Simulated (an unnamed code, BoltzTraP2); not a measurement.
# LiTlF2 (invented, CuAu-ordered zincblende type): band edges, effective masses and transport

Wanted: the gap, valleys, effective masses and constant-relaxation-time transport of LiTlF2 (invented, CuAu-ordered zincblende type).

Method: DFT PBEsol, scalar-relativistic, plane waves, PAW, in the unnamed code.

### Step 1. Starting point

It takes space group P-4m2 (No. 115, tetragonal). Conventional cell: a = 3.776 Å, b = 3.776 Å, c = 5.340 Å, α = 90.00°, β = 90.00°, γ = 90.00°. Li has 4 F at 2.31 Å nearest. Tl has 4 F at 2.31 Å nearest. Nearest to F lie 2 Tl at 2.31 Å and 2 Li at 2.31 Å. Farther neighbours and most contacts between anions are not listed.

Coordinates:

```cif
data_structure
_symmetry_space_group_name_H-M 'P 1'
_symmetry_Int_Tables_number 1
_cell_length_a 3.7761
_cell_length_b 3.7761
_cell_length_c 5.3403
_cell_angle_alpha 90.000
_cell_angle_beta 90.000
_cell_angle_gamma 90.000
_cell_volume 76.15
loop_
_atom_site_label
_atom_site_type_symbol
_atom_site_fract_x
_atom_site_fract_y
_atom_site_fract_z
_atom_site_occupancy
Li1 Li 0.00000 0.00000 0.00000 1
Tl2 Tl 0.50000 0.50000 0.50000 1
F3 F 0.00000 0.50000 0.25000 1
F4 F 0.50000 0.00000 0.75000 1
```

### Step 2. A first look on a coarse mesh

A cheap first run: it tells metal from semiconductor and sets the mesh and the occupations of what follows.

Contents of input.yaml:

```yaml
crystal:
  lattice:
    - [3.77613, 0.0, 0.0]
    - [0.0, 3.77613, 0.0]
    - [0.0, 0.0, 5.34026]
  atoms:
    - { symbol: Li, position: [0.0, 0.0, 0.0] }
    - { symbol: Tl, position: [0.5, 0.5, 0.5] }
    - { symbol: F, position: [0.0, 0.5, 0.25] }
    - { symbol: F, position: [0.5, 0.0, 0.75] }
kpoints:
  mp_grid: { grid: [6, 6, 4] }
hamiltonian:
  xc: pbesol
scf:
  occupations: { method: gaussian, width: 0.1 }
output:
  forces: true
  stress: true
  eigenvalues: true
```

Started as:

```sh
$ dft run input.yaml --threads 2 --pin off --max-ram 5120MiB --backend cpu --events-out ev --progress --plain --runs-dir out
```

Numbers of over 12 decimals in the logs are rounded to 6 here.

Output:

```text
Engine: dft, x86_64-unknown-linux-gnu
Pseudopotentials: kind: paw
Pseudopotential: Li, paw, valence charge 3, recommended cutoff 420 eV (normal), Li.paw
Pseudopotential: Tl, paw, valence charge 13, recommended cutoff 420 eV (normal), Tl.paw
Pseudopotential: F, paw, valence charge 7, recommended cutoff 420 eV (normal), F.paw
Functional definition: PBEsol
  exchange = pbesol_x
  correlation = pbesol_c
Crystal: 4 atoms, lattice volume = 76.148 Å³
Basis set: ecut = 420 eV, 1465 PW (Γ), exchange–correlation on 54×54×72 points (8 copies of the dense FFT grid, shifted against one another)
Bands: 19, of which v1, the nominal top of the filled ones, is band 15 counted from 1 (14 counted from 0)
Symmetry: 8 space group operations
Space group: P-4m2 (ITA 115), of the structure as read, at distance tolerance 4.2e-5 Å
k-points: 30 of 144 (time reversal used)
Non-local potential: Li, projectors of the file, l = 0: 3, l = 1: 2, l = 2: 1
Non-local potential: Tl, projectors of the file, l = 0: 2, l = 1: 2, l = 2: 2, l = 3: 1
Non-local potential: F, projectors of the file, l = 0: 2, l = 1: 2, l = 2: 1
PAW form: soft (Blöchl's): semilocal exchange-correlation on the pseudo side does not see the compensation charge
PAW frozen core: Tl, regenerated for the run's functional, and the local potential with it (the file was generated under x = pbe(κ = 0.804, μ = 0.219515), c = pbe(β = 0.066725))
PAW frozen core: F, regenerated for the run's functional, and the local potential with it (the file was generated under x = pbe(κ = 0.804, μ = 0.219515), c = pbe(β = 0.066725))
PAW one-centre angular grid: Li, 110 points (default); XC on 64 Gauss nodes
PAW one-centre angular grid: Tl, 590 points (default); XC on 64 Gauss nodes
PAW one-centre angular grid: F, 110 points (default); XC on 64 Gauss nodes
Initial density: superposition of atomic densities (neutral atoms: chi_scale 0, normalization atom), corrected by the library's trained network
Initial wavefunctions: pseudopotential atomic-orbital guess
Functional: x = pbesol(κ = 0.804, μ = 0.123457), c = pbesol(β = 0.046)
SCF iter   1: F=—  HF=-13101.466485 eV  |F-HF|=—  |Δ(HF+E_count)|=         —  Δρ=1.53e-2  dr2=1.33e-1  ethr=1.77e-3  ⟨swp⟩=5.4  Hψ=2827  notcnv=0
preconditioner: auto → none  [insulator: Δε(μ)=0.875 eV  Ē_g=14.117 eV  σ=0.100 eV  W_gap=1.00  n_scr=14 (ndim 8)  ℏωp=22.5 eV  f_vac=0.219  D(μ)=0.00/eV (n_scr^D=0)  ε∞_Penn≈3.5]
SCF iter   2: F=—  HF=-13101.451901 eV  |F-HF|=—  |Δ(HF+E_count)|=   1.46e-2  Δρ=1.12e-2  dr2=5.80e-2  ethr=4.42e-4  ⟨swp⟩=2.0  Hψ=1350  notcnv=0
SCF iter   3: F=—  HF=-13101.436307 eV  |F-HF|=—  |Δ(HF+E_count)|=   1.56e-2  Δρ=1.11e-3  dr2=5.76e-4  ethr=1.93e-4  ⟨swp⟩=2.0  Hψ=903  notcnv=0
SCF iter   4: F=—  HF=-13101.437235 eV  |F-HF|=—  |Δ(HF+E_count)|=   9.28e-4  Δρ=2.66e-4  dr2=4.65e-5  ethr=1.92e-6  ⟨swp⟩=2.0  Hψ=1068  notcnv=0
SCF iter   5: F=—  HF=-13101.437398 eV  |F-HF|=—  |Δ(HF+E_count)|=   1.63e-4  Δρ=3.81e-5  dr2=8.57e-7  ethr=1.55e-7  ⟨swp⟩=2.0  Hψ=880  notcnv=0
SCF iter   6: F=-13101.437401 eV  HF=-13101.437401 eV  |F-HF|=4.59e-8  |Δ(HF+E_count)|=   2.92e-6  Δρ=7.24e-6  dr2=3.59e-8  ethr=3.33e-10  ⟨swp⟩=6.8  Hψ=2647  notcnv=0
SCF 1 converged in 6 iterations: F = -13101.437401 eV  dr2 = 3.59e-8
  greatest PAW one-centre occupation: 0.999 electrons in one spin orbital (limit 2), on the Li atom at site 0 (counted from 0), in its partial waves of l = 0
SCF converged after 6 iterations
Free energy (F): -13101.437401 eV
Harris-Foulkes:  -13101.437401 eV  (|F-HF|=4.59e-8)
Internal energy: -13101.437401 eV  (E = F + TS)
E sigma→0 (E₀):  -13101.437401 eV
Fermi energy:    5.057511 eV
--- Per-component energies (eV) ---
  E_band       = -221.504960
  E_kinetic    = 768.718809
  E_local      = -2735.756597  (includes V_loc(G=0)·N_el)
  E_nonlocal   = 434.644143
  E_hartree    = 1042.921086
  E_xc         = -397.859528
  E_vxc        = -360.029068  (∫ρ·V_xc dr)
  E_paw        = -10423.057679  (= ΣΔE_a)
  E_vpaw       = -414.927464  (= ΣTr[D̂ρ^β])
  E_aug_tail   = 0.004150  (compensation charges beyond the density's cutoff)
  E_ewald      = -1791.174937
  E_core_change = 0.123150  (= ΣΔE_core)
  E_smearing   = -0.000000  (= −TS)
  E_closure    = 0.000000  (closes the sum)
  Σ components = -13101.437401   (vs F -13101.437401, Δ=0.00e0)
--- Forces (eV/Å), atoms counted from 1 ---
  atom   1  Li    -0.00000000     0.00000000     0.00000000
  atom   2  Tl     0.00000000     0.00000000     0.00000000
  atom   3  F      0.00000000     0.00000000    -2.28628853
  atom   4  F      0.00000000     0.00000000     2.28628853
  max |Σ_I F_I| component: 8.88e-16 eV/Å
--- Stress (GPa, compression-positive) ---
        4.932222       0.000000      -0.000000
        0.000000       4.932222       0.000000
       -0.000000       0.000000       4.398759
  P = ⅓ Tr σ = 4.7544 GPa (47.544 kbar)
--- Band table (eV; the first three rows and the last of 30) ---
  k-point 0: bands = [... 11 lower, 0.1024, 0.1272, 0.1272, 1.3196, 6.9963, 9.1033, 12.0476, 12.0476]
  k-point 1: bands = [... 11 lower, -0.0832, 0.0722, 0.0722, 1.7574, 6.1845, 9.9722, 12.0469, 12.0469]
  k-point 2: bands = [... 11 lower, -0.2078, 0.0039, 0.0039, 2.1949, 5.5289, 10.6238, 12.0477, 12.0477]
  k-point 29: bands = [... 11 lower, -0.7276, -0.5866, -0.4571, 4.5658, 7.9506, 7.9506, 10.1430, 10.7346]
```

Elapsed: 3.1 s, on 2 threads of Intel Xeon Platinum 8375C at 2.90GHz (Ice Lake), shared host; peak memory 0.43 GiB.

The column dr2 measures how far the density is from self-consistency, as an energy; F and HF (Harris–Foulkes) agree once it is small.

A gap read on the k-mesh alone can miss the band edges.

Numbers from this step:

```yaml
free_energy: -13101.4374 eV
pressure: 4.754 GPa
energy_per_atom: -3275.3594 eV
volume_per_atom: 19.04 Å³
vbm_k: -0.5, -0.5, 0
cbm_k: 0, 0, -0.5
gap_on_the_ground_state_mesh: 0.9523 eV
direct_gap_on_the_ground_state_mesh: 2.420 eV
```

Force by atom:

```tsv
atom	x (eV/Å)	y (eV/Å)	z (eV/Å)	size
Li1	0.00	0.00	0.00	0.00
Tl2	0.00	0.00	0.00	0.00
F3	0.00	0.00	-2.29	2.29
F4	0.00	0.00	2.29	2.29
```

The cell starts compressed (4.8 GPa), and the mesh shows a gap of 0.95 eV.

### Step 3. Rough relaxation

The start is far from rest, so a rough relaxation on the coarse mesh comes first.

input.yaml: that of step 2 with these lines changed.

```diff
@@ -20 +20,6 @@
   eigenvalues: true
+relax:
+  adjacent_minimum: "off"
+  f_tol: 0.05
+  max_steps: 80
+  cell: { stress_tol: 0.5 }
```

Output:

```text
[...]
Crystal: 4 atoms, lattice volume = 76.148 Å³
Basis set: ecut = 420 eV, 1465 PW (Γ), exchange–correlation on 54×54×72 points (8 copies of the dense FFT grid, shifted against one another)
Bands: 19, of which v1, the nominal top of the filled ones, is band 15 counted from 1 (14 counted from 0)
Symmetry: 8 space group operations
[...]
k-points: 30 of 144 (time reversal used)
[...]
SCF iter   1: F=—  HF=-13101.466485 eV  |F-HF|=—  |Δ(HF+E_count)|=         —  Δρ=1.53e-2  dr2=1.33e-1  ethr=1.77e-3  ⟨swp⟩=5.4  Hψ=2827  notcnv=0
[...]
SCF iter   6: F=-13101.437401 eV  HF=-13101.437401 eV  |F-HF|=4.59e-8  |Δ(HF+E_count)|=   2.92e-6  Δρ=7.24e-6  dr2=3.59e-8  ethr=3.33e-10  ⟨swp⟩=6.8  Hψ=2647  notcnv=0
SCF 1 converged in 6 iterations: F = -13101.437401 eV  dr2 = 3.59e-8
[...]
relax step   1: F+E_penalty+E_count = -13101.43740087 eV  Δ(F+E_penalty+E_count) = +0.000e0 eV  max|allowed force component| = 2.286e0 eV/Å  Δτ_max = 0.0000 Å  P = +4.754 GPa  Ω = 76.148 Å³  (6 SCF iters, dr2 threshold 1.00e-7 eV, accepted)
Crystal: 4 atoms, lattice volume = 77.709 Å³
Basis set: ecut = 420 eV, 1489 PW (Γ), exchange–correlation on 54×54×72 points (8 copies of the dense FFT grid, shifted against one another)
[...]
iter 1 solved again at ethr=6.91e-4 eV; its pass at ethr=3.10e-3 eV (dr2=2.07e-1 eV) is discarded
[...]
SCF iter   7: F=-13102.127630 eV  HF=-13102.127630 eV  |F-HF|=8.90e-9  |Δ(HF+E_count)|=   3.22e-9  Δρ=4.99e-6  dr2=1.05e-8  ethr=4.71e-10  ⟨swp⟩=2.0  Hψ=2063  notcnv=0
SCF 2 converged in 7 iterations: F = -13102.127630 eV  dr2 = 1.05e-8
relax step   2: F+E_penalty+E_count = -13102.12762976 eV  Δ(F+E_penalty+E_count) = -6.902e-1 eV  max|allowed force component| = 1.193e0 eV/Å  Δτ_max = 0.1950 Å  P = -0.343 GPa  Ω = 77.709 Å³  energy of the carried Pulay correction = -3.365e-3 eV  (7 SCF iters, dr2 threshold 4.00e-7 eV, accepted)
Crystal: 4 atoms, lattice volume = 73.751 Å³
Basis set: ecut = 420 eV, 1449 PW (Γ), exchange–correlation on 54×54×72 points (8 copies of the dense FFT grid, shifted against one another)
[...]
SCF iter   7: F=-13102.502077 eV  HF=-13102.502077 eV  |F-HF|=1.75e-8  |Δ(HF+E_count)|=   1.84e-7  Δρ=6.24e-6  dr2=1.56e-8  ethr=1.33e-9  ⟨swp⟩=5.1  Hψ=2326  notcnv=0
SCF 3 converged in 7 iterations: F = -13102.502077 eV  dr2 = 1.56e-8
[...]
relax step   3: F+E_penalty+E_count = -13102.50207687 eV  Δ(F+E_penalty+E_count) = -3.744e-1 eV  max|allowed force component| = 4.386e-1 eV/Å  Δτ_max = 0.1948 Å  P = -1.666 GPa  Ω = 73.751 Å³  energy of the carried Pulay correction = +5.300e-3 eV  (7 SCF iters, dr2 threshold 4.00e-7 eV, accepted)
[...]
relax step   4: F+E_penalty+E_count = -13102.61507422 eV  Δ(F+E_penalty+E_count) = -1.130e-1 eV  max|allowed force component| = 3.064e-1 eV/Å  Δτ_max = 0.1763 Å  P = -0.269 GPa  Ω = 66.366 Å³  energy of the carried Pulay correction = +2.276e-2 eV  (7 SCF iters, dr2 threshold 4.00e-7 eV, accepted)
[...]
relax step   5: F+E_penalty+E_count = -13102.62662899 eV  Δ(F+E_penalty+E_count) = -1.155e-2 eV  max|allowed force component| = 5.905e-3 eV/Å  Δτ_max = 0.0562 Å  P = -0.372 GPa  Ω = 67.694 Å³  energy of the carried Pulay correction = +1.949e-2 eV  (6 SCF iters, dr2 threshold 4.00e-7 eV, accepted)
[...]
relax step   6: F+E_penalty+E_count = -13102.62997904 eV  Δ(F+E_penalty+E_count) = -3.350e-3 eV  max|allowed force component| = 2.461e-2 eV/Å  Δτ_max = 0.0026 Å  P = -0.153 GPa  Ω = 67.157 Å³  energy of the carried Pulay correction = +2.080e-2 eV  (5 SCF iters, dr2 threshold 4.00e-7 eV, accepted)
[...]
relax step   7: F+E_penalty+E_count = -13102.63510825 eV  Δ(F+E_penalty+E_count) = -5.129e-3 eV  max|allowed force component| = 3.614e-2 eV/Å  Δτ_max = 0.0063 Å  P = +0.186 GPa  Ω = 66.363 Å³  energy of the carried Pulay correction = +2.277e-2 eV  (7 SCF iters, accepted)
[...]
relax step   8: F+E_penalty+E_count = -13102.63849002 eV  Δ(F+E_penalty+E_count) = -3.382e-3 eV  max|allowed force component| = 1.971e-2 eV/Å  Δτ_max = 0.0171 Å  P = +0.291 GPa  Ω = 66.010 Å³  energy of the carried Pulay correction = +2.365e-2 eV  (6 SCF iters, accepted)
Basis set: ecut = 420 eV, 1279 PW (Γ), exchange–correlation on 48×48×80 points (8 copies of the dense FFT grid, shifted against one another)
[...]
SCF iter   6: F=-13102.631097 eV  HF=-13102.631097 eV  |F-HF|=3.64e-12  |Δ(HF+E_count)|=   1.95e-9  Δρ=2.35e-7  dr2=2.53e-11  ethr=3.19e-12  ⟨swp⟩=1.3  Hψ=1699  notcnv=0
SCF 9 converged in 6 iterations: F = -13102.631097 eV  dr2 = 2.53e-11
relax step   9: F+E_penalty+E_count = -13102.63109692 eV  Δ(F+E_penalty+E_count) = +7.393e-3 eV  max|allowed force component| = 2.042e-2 eV/Å  Δτ_max = 0.0000 Å  P = +0.020 GPa  Ω = 66.010 Å³  stress off target by 2.88e-1 GPa  SCF on the basis re-selected at this cell (its energy is not comparable with the rows above)  (6 SCF iters)
basis re-selected at this cell: Δ(F+E_penalty+E_count) = +7.393e-3 eV, ΔP = -0.271 GPa vs the last step (what re-selecting the basis moved, of the pressure what is left beyond the Pulay correction that the steps carried, after the strain that the cell walked since its last selection, with what the two solves' SCF thresholds leave and, on support functions, any second-order correction that the steps lacked; it is no measure of the basis error at this ecutwfc). The dense FFT grid was sized anew with the basis: this SCF ran on 24×24×40 points, the steps before it on 27×27×36, so part of this shift can come from that change (see relax.cell in the input reference). [rest of the remark cut]
SCF converged after 6 iterations
Free energy (F): -13102.631097 eV
[...]
Internal energy: -13102.631097 eV  (E = F + TS)
E sigma→0 (E₀):  -13102.631097 eV
Fermi energy:    4.886148 eV
[...]
--- Forces (eV/Å), atoms counted from 1 ---
  atom   1  Li     0.00000000     0.00000000    -0.00000000
  atom   2  Tl    -0.00000000    -0.00000000     0.00000000
  atom   3  F      0.00000000     0.00000000     0.02041824
  atom   4  F      0.00000000     0.00000000    -0.02041824
  max |Σ_I F_I| component: 1.80e-16 eV/Å
--- Stress (GPa, compression-positive) ---
       -0.113668       0.000000      -0.000000
        0.000000      -0.113668      -0.000000
       -0.000000      -0.000000       0.288403
  P = ⅓ Tr σ = 0.0204 GPa (0.204 kbar)
--- Band table (eV; the first three rows and the last of 30) ---
  k-point 0: bands = [... 11 lower, 0.8973, 1.6349, 1.6349, 1.8196, 8.3980, 12.0769, 12.5229, 12.5229]
  k-point 1: bands = [... 11 lower, 0.7758, 1.5770, 1.5770, 2.2937, 7.7389, 12.4203, 12.4837, 12.4837]
  k-point 2: bands = [... 11 lower, 0.8151, 1.5091, 1.5091, 2.7647, 7.1009, 12.4454, 12.4454, 12.6350]
  k-point 29: bands = [... 11 lower, 0.6967, 0.6967, 0.8634, 4.1555, 7.3946, 7.3946, 11.2173, 12.3705]
--- Relaxed structure (8 steps of the walk, 8 accepted, 1 SCFs on fresh bases) ---
  F+E_penalty+E_count = -13102.63109692 eV   max|allowed force component| = 2.042e-2 eV/Å   (the final SCF, on the basis selected at the relaxed cell)
  cell:  # Å, volume = 66.0104 Å³
    - [3.468324, 0, 0]
    - [0, 3.468324, 0.0]
    - [0, 0.0, 5.487478]
  atoms:
    - { symbol: Li, position: [0, 0, 0] }
    - { symbol: Tl, position: [0.5, 0.5, 0.500000] }
    - { symbol: F, position: [0, 0.5, 0.158428] }
    - { symbol: F, position: [0.5, 0, 0.841572] }
```

It took 23 s on 2 threads; peak memory 0.45 GiB.

Relaxation path:

```tsv
step	energy less that of the first step (eV)	largest force component (eV/Å)	pressure (GPa)	volume (Å³)
1	0.0000	2.2863	4.75	76.15
2	-0.6902	1.1926	-0.34	77.71
3	-1.0647	0.4386	-1.67	73.75
4	-1.1777	0.3064	-0.27	66.37
5	-1.1892	0.0059	-0.37	67.69
6	-1.1926	0.0246	-0.15	67.16
7	-1.1977	0.0361	0.19	66.36
8	-1.2011	0.0197	0.29	66.01
9*	-1.1937	0.0204	0.02	66.01
```

Relaxation steps marked * repeat the geometry before them on a plane-wave basis chosen anew for their cell, so energy and pressure can jump there.

The run keeps the 8 symmetry operations that it works with, so distortions that break them were not tested.

```tsv
conventional cell, symmetrised	before	after	change
a (Å)	3.776	3.468	-8.2 %
b (Å)	3.776	3.468	-8.2 %
c (Å)	5.340	5.487	+2.8 %
volume (Å³/atom)	19.04	16.50	-13.3 %
```

The atoms that moved most (Å, as changes of fractional coordinates times the final cell):

```tsv
atom	dx	dy	dz	length
F4	0.000	0.000	0.502	0.502
F3	0.000	0.000	-0.502	0.502
```

The relaxed structure:

```cif
data_structure
_symmetry_space_group_name_H-M 'P 1'
_symmetry_Int_Tables_number 1
_cell_length_a 3.4683
_cell_length_b 3.4683
_cell_length_c 5.4875
_cell_angle_alpha 90.000
_cell_angle_beta 90.000
_cell_angle_gamma 90.000
_cell_volume 66.01
loop_
_atom_site_label
_atom_site_type_symbol
_atom_site_fract_x
_atom_site_fract_y
_atom_site_fract_z
_atom_site_occupancy
Li1 Li 0.00000 0.00000 0.00000 1
Tl2 Tl 0.50000 0.50000 0.50000 1
F3 F 0.00000 0.50000 0.15843 1
F4 F 0.50000 0.00000 0.84157 1
```

Numbers from this step:

```yaml
free_energy: -13102.6311 eV
pressure: 0.02036 GPa
energy_per_atom: -3275.6578 eV
volume_per_atom: 16.50 Å³
vbm_k: -0.5, -0.5, -0.5
cbm_k: 0, -0.5, 0
gap_on_the_ground_state_mesh: 1.466 eV
direct_gap_on_the_ground_state_mesh: 2.362 eV
```

The relaxation ends with a largest force component of 0.020 eV/Å and a pressure of 0.02 GPa.

[end of part 1 of 3]

[Launcher and loader lines and one remark on files are left out of these logs.]

[Logs are printed without paths, hosts, clocks, repeated set-up lines and the standing remarks that a program may print on its own settings, such as how far it seeks lower states.]

[Hosts, paths, dates, database ids (printed as entryN), source tags and the programs' standing remarks are cut or masked in the printed files.]
